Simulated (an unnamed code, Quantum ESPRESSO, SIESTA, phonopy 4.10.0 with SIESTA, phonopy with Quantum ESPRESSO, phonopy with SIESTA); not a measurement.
# MgPbS3 (Pm-3m): converging finite-displacement phonons, part 3 of 3

Aim: how the phonons of MgPbS3 (Pm-3m) from displaced cells move with one setting.

Quantum ESPRESSO 7.5; DFT LDA, plane waves, GBRV ultrasoft pseudopotentials (first level; the others are named where they enter).

So far, highest optical zone-centre mode (no LO-TO term) (cm⁻¹): step 5 (force constants by phonopy, Quantum ESPRESSO LDA (own cell)) 367; step 7 (from forces to phonons, smearing 0.1 eV) 392; step 10 (from forces to phonons, smearing 0.02 eV) 392; step 13 (from forces to phonons, smearing 0.05 eV) 392; step 16 (force constants by phonopy, smearing 0.2 eV) 392.

The structure was built from a prototype and need not be the compound's stable phase.

### 19. Force constants by phonopy, smearing 0.4 eV

Level of this step: DFT LDA, numerical atomic orbitals (DZP), PseudoDojo norm-conserving pseudopotentials converted to PSML (phonopy 4.10.0 with SIESTA).

Input file phonons.py:

```python
import numpy as np
import phonopy

ph = phonopy.load('phonopy_disp.yaml', produce_fc=False, is_nac=False)
f = np.load('forces.npy')
ph.forces = f - f.mean(axis=1, keepdims=True)
ph.produce_force_constants()
ph.symmetrize_force_constants()
ph.run_qpoints([[0, 0, 0]])
print('THz', np.round(ph.qpoints.frequencies[0], 3))
ph.set_irreps([0, 0, 0], degeneracy_tolerance=0.05)
ph.show_irreps()
```

Launch:

```bash
> python phonons.py
```

Log:

```text
THz [-5.214 -5.214 -5.214 -4.442 -4.442 -4.442 -1.348 -1.348 -1.348 -0.
 -0.     0.    11.768 11.768 11.768]

-------------------------------
  Irreducible representations
-------------------------------
q-point: [0. 0. 0.]
Point group: m-3m
Point group at q-point: m-3m

Original rotation matrices:

     1         2         3         4         5         6
 --------  --------  --------  --------  --------  --------
  1  0  0  -1  0  0   0 -1  0   0  1  0  -1  0  0   1  0  0
  0  1  0   0 -1  0   1  0  0  -1  0  0   0 -1  0   0  1  0
  0  0  1   0  0 -1   0  0  1   0  0 -1   0  0  1   0  0 -1

     7         8         9        10        11        12
 --------  --------  --------  --------  --------  --------
[...]
13        14        15        16        17        18
 --------  --------  --------  --------  --------  --------
[...]
37        38        39        40        41        42
[...]
43        44        45        46        47        48
[...]
Transformation matrix:

 1.000  0.000  0.000
 0.000  1.000  0.000
[...]
C2        sgd       C3        S6        C4        S4
[...]
C3        S6        C2        sgd       C3        S6
[...]
C4        S4        C3        S6        C4        S4
[...]
C3        S6        C2        sgd       C3        S6
 --------  --------  --------  --------  --------  --------
[...]
C2        sgd       C3        S6        C4        S4
 --------  --------  --------  --------  --------  --------
[...]
0  0 -1   0  0  1   0  0 -1   0  0  1   0  0 -1   0  0  1
  0 -1  0   0  1  0  -1  0  0   1  0  0   0  1  0   0 -1  0

Character table:

  1 (  -5.214): T1u
    ( 3,   0.0) ( 3, 180.0) ( 1,   0.0) ( 1, 180.0) ( 1, 180.0) ( 1,   0.0)
    ( 1,   0.0) ( 1, 180.0) ( 1, 180.0) ( 1,   0.0) ( 1, 180.0) ( 1,   0.0)
    ( 1, 180.0) ( 1,   0.0) ( 1, 180.0) ( 1,   0.0) ( 0,   0.0) ( 0,   0.0)
[...]
4 (  -4.442): T2u
[...]
7 (  -1.348): T1u
[...]
10 (  -0.000): T1u
[...]
13 (  11.768): T1u
[...]
( 0,   0.0) ( 0,   0.0) ( 1, 180.0) ( 1,   0.0) ( 0,   0.0) ( 0,   0.0)
    ( 1, 180.0) ( 1,   0.0) ( 0,   0.0) ( 0,   0.0) ( 1,   0.0) ( 1, 180.0)
```

The highest optical mode goes from 367 cm⁻¹ in the first run to 393 cm⁻¹ in the same cell.

### 20. The two compared: Quantum ESPRESSO LDA GBRV ultrasoft 45 (own cell) and SIESTA LDA DZP, width 0.4 eV

Worked out from the results:

| Quantity | Value |
| --- | --- |
| root-mean-square difference | 29.22 cm⁻¹ |
| largest difference | 35.55 cm⁻¹ |

Optical modes, paired by symmetry label. Frequencies side by side, by row:

```
q (reciprocal lattice)  mode  Quantum ESPRESSO LDA GBRV ultrasoft 45 (own cell) (cm⁻¹)  SIESTA LDA DZP, width 0.4 eV (cm⁻¹)
                 0 0 0     1                                                      -200                               -173.9
                 0 0 0     2                                                      -200                               -173.9
                 0 0 0     3                                                      -200                               -173.9
                 0 0 0     4                                                    -183.7                               -148.2
                 0 0 0     5                                                    -183.7                               -148.2
                 0 0 0     6                                                    -183.7                               -148.2
                 0 0 0     7                                                    -16.59                               -44.97
                 0 0 0     8                                                    -16.59                               -44.97
                 0 0 0     9                                                    -16.59                               -44.97
                 0 0 0    13                                                     366.8                                392.5
                 0 0 0    14                                                     366.8                                392.5
                 0 0 0    15                                                     366.8                                392.5
```

The largest difference on the solved modes is 35.5 cm⁻¹, 9.7 % of the first level's highest frequency, on a mode that goes from 184i to 148i cm⁻¹.

### 21. All levels side by side

Results are set side by side.

Optical modes at the zone centre, no LO-TO term. Levels:

| level | volume (Å³/atom) | highest (cm⁻¹) | median (cm⁻¹) | lowest optical (cm⁻¹) | imaginary modes |
| --- | --- | --- | --- | --- | --- |
| Quantum ESPRESSO LDA GBRV ultrasoft 45 (own cell) | 25.45 | 366.8 | -100.2 | -200 | 9 |
| SIESTA LDA DZP, width 0.1 eV | 25.45 | 391.7 | -113.9 | -188.3 | 9 |
| SIESTA LDA DZP, width 0.02 eV | 25.45 | 391.6 | -114.8 | -222.4 | 9 |
| SIESTA LDA DZP, width 0.05 eV | 25.45 | 391.9 | -115.1 | -199.8 | 9 |
| SIESTA LDA DZP, width 0.2 eV | 25.45 | 391.7 | -106.8 | -184.8 | 9 |
| SIESTA LDA DZP, width 0.4 eV | 25.45 | 392.5 | -96.6 | -173.9 | 9 |

The highest mode spans 366.8 to 392.5 cm⁻¹ over the rows.

### 22. Results

```
space group after relaxation                                                       : Pm-3m
highest and lowest optical mode, Quantum ESPRESSO LDA GBRV ultrasoft 45 (own cell) : 367 and -200 cm⁻¹
highest and lowest optical mode, SIESTA LDA DZP, width 0.1 eV                      : 392 and -188 cm⁻¹
highest and lowest optical mode, SIESTA LDA DZP, width 0.02 eV                     : 392 and -222 cm⁻¹
highest and lowest optical mode, SIESTA LDA DZP, width 0.05 eV                     : 392 and -200 cm⁻¹
highest and lowest optical mode, SIESTA LDA DZP, width 0.2 eV                      : 392 and -185 cm⁻¹
highest and lowest optical mode, SIESTA LDA DZP, width 0.4 eV                      : 392 and -174 cm⁻¹
highest optical zone-centre mode (no LO-TO term) (first level)                     : 366.8 cm⁻¹
```

No other member holds the modes within 4 cm⁻¹ of width 0.1 eV; the nearest moves one by 14.1 cm⁻¹, so the series doesn't show convergence. Against the plane-wave reference width 0.1 eV misses by 5.1 % of its highest frequency (root mean square), an offset that the series doesn't resolve (program, basis, potentials). With Quantum ESPRESSO LDA the optical modes of MgPbS3 at the zone centre run from 200i to 367 cm⁻¹, so the structure is a saddle point at this level. Every level has imaginary modes at the zone centre, so this structure is a saddle point. All members share one cell. These are harmonic frequencies at zero temperature: anharmonic shifts and linewidths and thermal expansion are left out. Spin-orbit coupling is left out, which can matter for the heavy elements here. The functional closes or nearly closes the gap here, so the crystal was run with smearing as for a metal, whatever it is in nature. The unnamed code's run uses PAW files made for PBE under another functional. The structure is a hypothetical one, built on a prototype.

Measured cost of this study's runs, whether or not they are used above (LDA, MgPbS3, 5 atoms), all on 4 threads of AMD EPYC 9B14 (Zen 4), shared host:

| program | run | k-mesh | cutoff | basis | supercell | runs | wall time |
| --- | --- | --- | --- | --- | --- | --- | --- |
| unnamed code | SCF | 4×4×4 | 420 eV | – | – | 1 | 1.6 s |

[Host names and launcher messages were left out of these logs when they were recorded.]

[Logs are printed without paths, hosts, clocks, repeated set-up lines and the standing remarks that a program may print on its own settings, such as how far it seeks lower states.]

[Hosts, paths, dates, database ids (printed as entryN), source tags and the programs' standing remarks are cut or masked in the printed files.]
